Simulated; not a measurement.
# Ba8Si5Sn3 (Sn on 38 % of the Si sites, one arrangement): unfolded bands

Wanted: the spectral function A(k,E) of Ba8Si5Sn3 (Sn on 38 % of the Si sites, one arrangement) along the parent's path. Spin–orbit coupling is left out of the bands unless a step names it.

Main program and level: unnamed code; DFT, PBE, plane-wave PAW, default files, scalar-relativistic.

The structure was built from a prototype and need not be the compound's stable phase.

**1. Set-up**

The cell holds 16 atoms: 8 Ba, 5 Si and 3 Sn. Cell: a = 7.882 Å, b = 7.882 Å, c = 9.805 Å, α = 77.2°, β = 77.2°, γ = 66.6°. It derives from BaSi and BaSn. How the cell was made: substitutional alloy; site: Si; solute: Sn; fraction 0.375; sites picked by the rule 'layered', which a small cell need not show; lattice typed at the start.

**2. Relaxing the atoms**

Atoms near a foreign or missing neighbour move off the ideal sites, so they are relaxed first.

File input.yaml:

```yaml
crystal:
  lattice:
    - [-2.566875, 6.06875, -4.325625]
    - [-2.566875, 6.06875, 4.325625]
    - [7.700625, 6.06875, 0.0]
  atoms:
    - { symbol: Ba, position: [0.52, 0.77, 0.43] }
    - { symbol: Ba, position: [0.77, 0.02, 0.93] }
    - { symbol: Ba, position: [0.02, 0.27, 0.43] }
    - { symbol: Ba, position: [0.27, 0.52, 0.93] }
    - { symbol: Ba, position: [0.73, 0.48, 0.07] }
    - { symbol: Ba, position: [0.98, 0.73, 0.57] }
    - { symbol: Ba, position: [0.23, 0.98, 0.07] }
    - { symbol: Ba, position: [0.48, 0.23, 0.57] }
    - { symbol: Si, position: [0.2965, 0.5465, 0.281] }
    - { symbol: Sn, position: [0.5465, 0.7965, 0.781] }
    - { symbol: Sn, position: [0.7965, 0.0465, 0.281] }
    - { symbol: Si, position: [0.0465, 0.2965, 0.781] }
    - { symbol: Si, position: [0.9535, 0.7035, 0.219] }
    - { symbol: Sn, position: [0.2035, 0.9535, 0.719] }
    - { symbol: Si, position: [0.4535, 0.2035, 0.219] }
    - { symbol: Si, position: [0.7035, 0.4535, 0.719] }
kpoints:
  mp_grid: { grid: [4, 4, 4] }
scf:
  occupations: { method: fermi_dirac, width: 0.05 }
  n_extra_bands: 18
hamiltonian:
  xc: pbe
  pseudopotentials: { kind: paw }
output:
  forces: true
relax:
  f_tol: 0.04
  max_steps: 40
```

On the command line:

```bash
dft run input.yaml --threads 4 --pin off --max-ram 12288MiB --backend cpu --events-out ev --progress --plain --runs-dir out
```

Numbers of over 12 decimals in the logs are rounded to 6 here.

The program printed:

```text
scf.n_extra_bands = 18 over 71 filled bands (N_el = 142.0): the run solves 89 bands
Engine: dft, aarch64-unknown-linux-gnu
Pseudopotentials: kind: paw
Pseudopotential: Ba, paw, valence charge 10, recommended cutoff 420 eV (normal), Ba.paw
Pseudopotential: Si, paw, valence charge 4, recommended cutoff 420 eV (normal), Si.paw
Pseudopotential: Sn, paw, valence charge 14, recommended cutoff 420 eV (normal), Sn.paw
Functional definition: PBE
  parameter kappa = 0.804
  parameter beta = 0.066725
  exchange = pbe_x(kappa = kappa, mu = beta*pi^2/3)
  correlation = pbe_c(beta = beta)
Crystal: 16 atoms, lattice volume = 539.067 Å³
Basis set: ecut = 420 eV, 10557 PW (Γ), exchange–correlation on 108×108×144 points (8 copies of the dense FFT grid, shifted against one another)
Bands: 89, of which v1, the nominal top of the filled ones, is band 71 counted from 1 (70 counted from 0)
Symmetry: 1 space group operations
Space group: P1 (ITA 1), of the structure as read, at distance tolerance 8.1e-5 Å
k-points: 36 of 64 (time reversal used)
Non-local potential: Ba, projectors of the file, l = 0: 3, l = 1: 2, l = 2: 2, l = 3: 2
Non-local potential: Si, projectors of the file, l = 0: 2, l = 1: 2, l = 2: 2
Non-local potential: Sn, projectors of the file, l = 0: 2, l = 1: 2, l = 2: 2, l = 3: 2
PAW form: soft (Blöchl's): semilocal exchange-correlation on the pseudo side does not see the compensation charge
PAW one-centre angular grid: Ba, 194 points (default); XC on 64 Gauss nodes
PAW one-centre angular grid: Si, 110 points (default); XC on 64 Gauss nodes
PAW one-centre angular grid: Sn, 590 points (default); XC on 64 Gauss nodes
Initial density: superposition of atomic densities (neutral atoms: chi_scale 0, normalization atom), corrected by the library's trained network
Initial wavefunctions: pseudopotential atomic-orbital guess
Functional: x = pbe(κ = 0.804, μ = 0.219515), c = pbe(β = 0.066725)
SCF iter   1: F=—  HF=-68855.619629 eV  |F-HF|=—  |Δ(HF+E_count)|=         —  Δρ=1.58e-3  dr2=2.60e-2  ethr=1.77e-3  ⟨swp⟩=11.2  Hψ=18908  notcnv=0  defer=34
preconditioner: auto → Kerker (q_TF=auto, 2.184 Å⁻¹)  [metal: Δε(μ)=0.038 eV  Ē_g=9.929 eV  σ=0.050 eV  W_gap=0.19  n_scr=90 (ndim 8)  ℏωp=15.7 eV  f_vac=0.000  D(μ)=5.13/eV (n_scr^D=18)]
SCF iter   2: F=—  HF=-68855.619836 eV  |F-HF|=—  |Δ(HF+E_count)|=   2.06e-4  Δρ=1.06e-3  dr2=1.34e-2  ethr=1.83e-5  ⟨swp⟩=2.2  Hψ=6404  notcnv=0  defer=72
SCF iter   3: F=—  HF=-68855.619249 eV  |F-HF|=—  |Δ(HF+E_count)|=   5.87e-4  Δρ=2.10e-4  dr2=9.08e-4  ethr=9.42e-6  ⟨swp⟩=2.0  Hψ=3929  notcnv=0  defer=72
SCF iter   4: F=—  HF=-68855.619203 eV  |F-HF|=—  |Δ(HF+E_count)|=   4.63e-5  Δρ=1.04e-4  dr2=2.32e-4  ethr=6.39e-7  ⟨swp⟩=2.8  Hψ=5336  notcnv=0  defer=72
iter 5 did not close the SCF: its close was put off for the readings that it lacked (scf_convergence_deferred on its scf_iter line)
SCF iter   5: F=-68855.619184 eV  HF=-68855.619194 eV  |F-HF|=1.02e-5  |Δ(HF+E_count)|=   8.72e-6  Δρ=4.37e-5  dr2=2.55e-5  ethr=1.63e-7  ⟨swp⟩=2.3  Hψ=5341  notcnv=0  defer=72
SCF iter   6: F=-68855.619191 eV  HF=-68855.619192 eV  |F-HF|=1.13e-6  |Δ(HF+E_count)|=   1.47e-6  Δρ=1.48e-5  dr2=2.93e-6  ethr=1.80e-8  ⟨swp⟩=2.8  Hψ=11948  notcnv=0
SCF 1 converged in 6 iterations: F = -68855.619191 eV  dr2 = 2.93e-6
  greatest PAW one-centre occupation: 0.990 electrons in one spin orbital (limit 2), on the Sn atom at site 10 (counted from 0), in its partial waves of l = 2
relax step   1: F+E_penalty+E_count = -68855.61919128 eV  Δ(F+E_penalty+E_count) = +0.000e0 eV  max|allowed force component| = 1.539e0 eV/Å  Δτ_max = 0.0000 Å  (6 SCF iters, dr2 threshold 4.00e-5 eV, accepted)
Initial density: handed on by an earlier stage of this run
Initial wavefunctions: those handed on with the density
iter 1 solved again at ethr=3.88e-4 eV; its pass at ethr=3.10e-3 eV (dr2=5.51e-1 eV) is discarded
SCF iter   1: F=—  HF=-68856.320850 eV  |F-HF|=—  |Δ(HF+E_count)|=         —  Δρ=6.29e-3  dr2=5.55e-1  ethr=3.88e-4  ⟨swp⟩=1.1  Hψ=14960  notcnv=0  defer=135
preconditioner: auto → Kerker (q_TF=auto, 2.184 Å⁻¹)  [metal: Δε(μ)=0.020 eV  Ē_g=9.907 eV  σ=0.050 eV  W_gap=0.10  n_scr=90 (ndim 8)  ℏωp=15.7 eV  f_vac=0.000  D(μ)=5.20/eV (n_scr^D=18)]
SCF iter   2: F=—  HF=-68856.234818 eV  |F-HF|=—  |Δ(HF+E_count)|=   8.60e-2  Δρ=3.49e-3  dr2=2.09e-1  ethr=3.88e-4  ⟨swp⟩=2.0  Hψ=3318  notcnv=0  defer=135
SCF iter   3: F=—  HF=-68856.196828 eV  |F-HF|=—  |Δ(HF+E_count)|=   3.80e-2  Δρ=5.10e-4  dr2=6.11e-3  ethr=1.47e-4  ⟨swp⟩=3.1  Hψ=6168  notcnv=0  defer=139
SCF iter   4: F=—  HF=-68856.196450 eV  |F-HF|=—  |Δ(HF+E_count)|=   3.78e-4  Δρ=2.44e-4  dr2=1.63e-3  ethr=4.30e-6  ⟨swp⟩=2.0  Hψ=3452  notcnv=0  defer=156
SCF iter   5: F=—  HF=-68856.196249 eV  |F-HF|=—  |Δ(HF+E_count)|=   2.01e-4  Δρ=7.63e-5  dr2=1.02e-4  ethr=1.15e-6  ⟨swp⟩=2.0  Hψ=5324  notcnv=0  defer=156
SCF iter   6: F=-68856.196239 eV  HF=-68856.196243 eV  |F-HF|=3.95e-6  |Δ(HF+E_count)|=   5.89e-6  Δρ=2.44e-5  dr2=9.04e-6  ethr=7.04e-8  ⟨swp⟩=3.0  Hψ=11923  notcnv=0
SCF 2 converged in 6 iterations: F = -68856.196239 eV  dr2 = 9.04e-6
  greatest PAW one-centre occupation: 0.990 electrons in one spin orbital (limit 2), on the Sn atom at site 13 (counted from 0), in its partial waves of l = 2
relax step   2: F+E_penalty+E_count = -68856.19623907 eV  Δ(F+E_penalty+E_count) = -5.770e-1 eV  max|allowed force component| = 3.801e-1 eV/Å  Δτ_max = 0.1978 Å  (6 SCF iters, dr2 threshold 1.00e-4 eV, accepted)
SCF iter   1: F=—  HF=-68856.259266 eV  |F-HF|=—  |Δ(HF+E_count)|=         —  Δρ=1.42e-3  dr2=3.24e-2  ethr=2.75e-4  ⟨swp⟩=4.9  Hψ=6918  notcnv=0  defer=155
preconditioner: auto → Kerker (q_TF=auto, 2.184 Å⁻¹)  [metal: Δε(μ)=0.008 eV  Ē_g=9.918 eV  σ=0.050 eV  W_gap=0.04  n_scr=90 (ndim 8)  ℏωp=15.7 eV  f_vac=0.000  D(μ)=5.27/eV (n_scr^D=22)]
SCF iter   2: F=—  HF=-68856.255563 eV  |F-HF|=—  |Δ(HF+E_count)|=   3.70e-3  Δρ=8.38e-4  dr2=1.34e-2  ethr=2.28e-5  ⟨swp⟩=1.1  Hψ=3715  notcnv=0  defer=153
SCF iter   3: F=—  HF=-68856.253297 eV  |F-HF|=—  |Δ(HF+E_count)|=   2.27e-3  Δρ=1.60e-4  dr2=8.27e-4  ethr=9.47e-6  ⟨swp⟩=2.0  Hψ=3771  notcnv=0  defer=153
SCF iter   4: F=—  HF=-68856.253487 eV  |F-HF|=—  |Δ(HF+E_count)|=   1.90e-4  Δρ=7.13e-5  dr2=1.66e-4  ethr=5.83e-7  ⟨swp⟩=2.6  Hψ=4471  notcnv=0  defer=153
SCF iter   5: F=—  HF=-68856.253467 eV  |F-HF|=—  |Δ(HF+E_count)|=   1.99e-5  Δρ=2.86e-5  dr2=1.23e-5  ethr=1.17e-7  ⟨swp⟩=2.2  Hψ=5467  notcnv=0  defer=153
SCF iter   6: F=-68856.253466 eV  HF=-68856.253467 eV  |F-HF|=6.06e-7  |Δ(HF+E_count)|=   7.62e-7  Δρ=9.45e-6  dr2=1.58e-6  ethr=6.36e-9  ⟨swp⟩=4.8  Hψ=10492  notcnv=0
SCF 3 converged in 6 iterations: F = -68856.253466 eV  dr2 = 1.58e-6
relax step   3: F+E_penalty+E_count = -68856.25346592 eV  Δ(F+E_penalty+E_count) = -5.723e-2 eV  max|allowed force component| = 1.251e-1 eV/Å  Δτ_max = 0.0446 Å  (6 SCF iters, dr2 threshold 9.03e-6 eV, accepted)
SCF iter   1: F=—  HF=-68856.259942 eV  |F-HF|=—  |Δ(HF+E_count)|=         —  Δρ=9.27e-4  dr2=1.22e-2  ethr=7.22e-5  ⟨swp⟩=4.1  Hψ=6482  notcnv=0  defer=142
preconditioner: auto → Kerker (q_TF=auto, 2.184 Å⁻¹)  [metal: Δε(μ)=0.019 eV  Ē_g=9.918 eV  σ=0.050 eV  W_gap=0.09  n_scr=90 (ndim 8)  ℏωp=15.7 eV  f_vac=0.000  D(μ)=5.14/eV (n_scr^D=18)]
SCF iter   2: F=—  HF=-68856.258194 eV  |F-HF|=—  |Δ(HF+E_count)|=   1.75e-3  Δρ=5.47e-4  dr2=4.82e-3  ethr=8.60e-6  ⟨swp⟩=1.1  Hψ=3718  notcnv=0  defer=139
SCF iter   3: F=—  HF=-68856.257282 eV  |F-HF|=—  |Δ(HF+E_count)|=   9.12e-4  Δρ=1.01e-4  dr2=1.32e-4  ethr=3.39e-6  ⟨swp⟩=2.0  Hψ=5340  notcnv=0  defer=139
SCF iter   4: F=—  HF=-68856.257270 eV  |F-HF|=—  |Δ(HF+E_count)|=   1.28e-5  Δρ=3.97e-5  dr2=3.40e-5  ethr=9.27e-8  ⟨swp⟩=2.0  Hψ=3701  notcnv=0  defer=139
SCF iter   5: F=—  HF=-68856.257513 eV  |F-HF|=—  |Δ(HF+E_count)|=   2.43e-4  Δρ=1.23e-5  dr2=2.28e-6  ethr=2.39e-8  ⟨swp⟩=2.4  Hψ=4673  notcnv=0  defer=139
SCF iter   6: F=—  HF=-68856.257513 eV  |F-HF|=—  |Δ(HF+E_count)|=   1.35e-7  Δρ=4.41e-6  dr2=2.98e-7  ethr=1.61e-9  ⟨swp⟩=2.0  Hψ=5388  notcnv=0  defer=139
SCF iter   7: F=-68856.257513 eV  HF=-68856.257513 eV  |F-HF|=1.16e-8  |Δ(HF+E_count)|=   1.14e-9  Δρ=1.40e-6  dr2=3.10e-8  ethr=7.04e-11  ⟨swp⟩=5.0  Hψ=11774  notcnv=0
SCF 4 converged in 7 iterations: F = -68856.257513 eV  dr2 = 3.10e-8
relax step   4: F+E_penalty+E_count = -68856.25751296 eV  Δ(F+E_penalty+E_count) = -4.047e-3 eV  max|allowed force component| = 3.525e-2 eV/Å  Δτ_max = 0.0285 Å  (7 SCF iters, accepted)
SCF converged after 7 iterations
Free energy (F): -68856.257513 eV
Harris-Foulkes:  -68856.257513 eV  (|F-HF|=1.16e-8)
Internal energy: -68856.214826 eV  (E = F + TS)
E sigma→0 (E₀):  -68856.236169 eV
Entropy (-TS):   -0.042687 eV (-2.668 meV/atom)
Fermi energy:    8.612501 eV
--- Per-component energies (eV) ---
  E_band       = -661.047536
  E_kinetic    = 2113.499323
  E_local      = -6481.712730  (includes V_loc(G=0)·N_el)
  E_nonlocal   = 488.557181
  E_hartree    = 3099.727952
  E_xc         = -2770.019868
  E_vxc        = -1610.327190  (∫ρ·V_xc dr)
  E_paw        = -56782.587584  (= ΣΔE_a)
  E_vpaw       = -1370.519715  (= ΣTr[D̂ρ^β])
  E_aug_tail   = 0.000018  (compensation charges beyond the density's cutoff)
  E_ewald      = -8523.679119
  E_smearing   = -0.042687  (= −TS)
  E_closure    = 0.000000  (closes the sum)
  Σ components = -68856.257513   (vs F -68856.257513, Δ=0.00e0)
--- Forces (eV/Å), atoms counted from 1 ---
  atom   1  Ba    -0.00135379    -0.00174494    -0.00357656
  atom   2  Ba     0.00529240    -0.00694399    -0.00245711
  atom   3  Ba    -0.00912320    -0.00405157    -0.00093340
  atom   4  Ba    -0.00411704    -0.00227941    -0.00261896
  atom   5  Ba     0.00538406     0.00498264    -0.00308869
  atom   6  Ba     0.00419821     0.00769640     0.00086732
  atom   7  Ba    -0.00169187     0.00513102     0.00398284
  atom   8  Ba     0.00033735    -0.00266197     0.00776157
  atom   9  Si    -0.00259636    -0.00594565     0.00008312
  atom  10  Sn    -0.00397503    -0.03524652    -0.00188171
  atom  11  Sn     0.00249785    -0.01265680    -0.01785348
  atom  12  Si    -0.00300006    -0.00169193    -0.00510476
  atom  13  Si    -0.00001515     0.00490947     0.00703029
  atom  14  Sn     0.00041201     0.03434105     0.00686180
  atom  15  Si     0.00900619     0.01151835     0.01017044
  atom  16  Si    -0.00126760     0.00463667     0.00072614
  max |Σ_I F_I| component: 3.11e-5 eV/Å
--- Relaxed structure (4 steps of the walk, 4 accepted, 0 SCFs on fresh bases) ---
  F+E_penalty+E_count = -68856.25751296 eV   max|allowed force component| = 3.525e-2 eV/Å
  atoms:
    - { symbol: Ba, position: [0.525916, 0.766715, 0.422602] }
    - { symbol: Ba, position: [0.765395, 0.028268, 0.938828] }
    - { symbol: Ba, position: [0.020206, 0.283450, 0.428227] }
    - { symbol: Ba, position: [0.270042, 0.511552, 0.934256] }
    - { symbol: Ba, position: [0.731322, 0.479169, 0.071541] }
    - { symbol: Ba, position: [0.989670, 0.712115, 0.563826] }
    - { symbol: Ba, position: [0.228892, 0.978945, 0.072374] }
    - { symbol: Ba, position: [0.471264, 0.242786, 0.571008] }
    - { symbol: Si, position: [0.296159, 0.542855, 0.274118] }
    - { symbol: Sn, position: [0.564974, 0.796308, 0.782740] }
    - { symbol: Sn, position: [0.796932, 0.050683, 0.289322] }
    - { symbol: Si, position: [0.031539, 0.304881, 0.783218] }
    - { symbol: Si, position: [0.970094, 0.692072, 0.214955] }
    - { symbol: Sn, position: [0.186016, 0.952394, 0.712788] }
    - { symbol: Si, position: [0.438428, 0.216302, 0.220085] }
    - { symbol: Si, position: [0.713152, 0.441504, 0.720112] }
```

Wall time 2.2 min (4 threads of Arm Neoverse V2, shared host); peak memory 1.9 GiB; 8.6 min of CPU time.

The steps of the relaxation:

```
step  energy less that of the first step (eV)  largest force component (eV/Å)
   1                                   0.0000                          1.5386
   2                                  -0.5770                          0.3801
   3                                  -0.6343                          0.1251
   4                                  -0.6383                          0.0352
```

The atoms that moved most (Å):

| atom | dx | dy | dz | length |
| --- | --- | --- | --- | --- |
| Sn14 | 0.000 | -0.151 | 0.071 | 0.166 |
| Ba6 | -0.026 | -0.087 | -0.119 | 0.150 |
| Sn10 | -0.034 | 0.122 | -0.081 | 0.150 |
| Si13 | -0.044 | 0.007 | -0.121 | 0.129 |
| Si15 | 0.014 | -0.007 | 0.121 | 0.122 |
| Ba2 | 0.059 | 0.076 | 0.056 | 0.111 |
| Si12 | 0.034 | -0.026 | 0.101 | 0.110 |
| Ba3 | -0.049 | 0.072 | 0.057 | 0.104 |

The relaxed structure:

```cif
data_structure
_symmetry_space_group_name_H-M 'P 1'
_symmetry_Int_Tables_number 1
_cell_length_a 7.8822
_cell_length_b 7.8822
_cell_length_c 9.8046
_cell_angle_alpha 77.244
_cell_angle_beta 77.244
_cell_angle_gamma 66.567
_cell_volume 539.07
loop_
_atom_site_label
_atom_site_type_symbol
_atom_site_fract_x
_atom_site_fract_y
_atom_site_fract_z
_atom_site_occupancy
Ba1 Ba 0.52592 0.76672 0.42260 1
Ba2 Ba 0.76539 0.02827 0.93883 1
Ba3 Ba 0.02021 0.28345 0.42823 1
Ba4 Ba 0.27004 0.51155 0.93426 1
Ba5 Ba 0.73132 0.47917 0.07154 1
Ba6 Ba 0.98967 0.71211 0.56383 1
Ba7 Ba 0.22889 0.97895 0.07237 1
Ba8 Ba 0.47126 0.24279 0.57101 1
Si9 Si 0.29616 0.54285 0.27412 1
Sn10 Sn 0.56497 0.79631 0.78274 1
Sn11 Sn 0.79693 0.05068 0.28932 1
Si12 Si 0.03154 0.30488 0.78322 1
Si13 Si 0.97009 0.69207 0.21495 1
Sn14 Sn 0.18602 0.95239 0.71279 1
Si15 Si 0.43843 0.21630 0.22009 1
Si16 Si 0.71315 0.44150 0.72011 1
```

This step gave:

| Quantity | Value |
| --- | --- |
| free energy | -68856.2575 eV |
| energy at zero smearing | -68856.2362 eV |
| smearing term TS | 0.04269 eV |
| Fermi energy | 8.613 eV |
| symmetry operations | 1 |

The relaxation ends 40 meV an atom lower, with a largest force component of 0.035 eV/Å.

[end of part 1 of 3]

[Logs are printed without paths, hosts, clocks, repeated set-up lines and the standing remarks that a program may print on its own settings, such as how far it seeks lower states.]

[Hosts, paths, dates, database ids (printed as entryN), source tags and the programs' standing remarks are cut or masked in the printed files.]

[Maps of the electrostatic potential energy from the program leave out the sawtooth potential of an applied field or a dipole correction, so their vacuum need not be flat; work functions include it.]
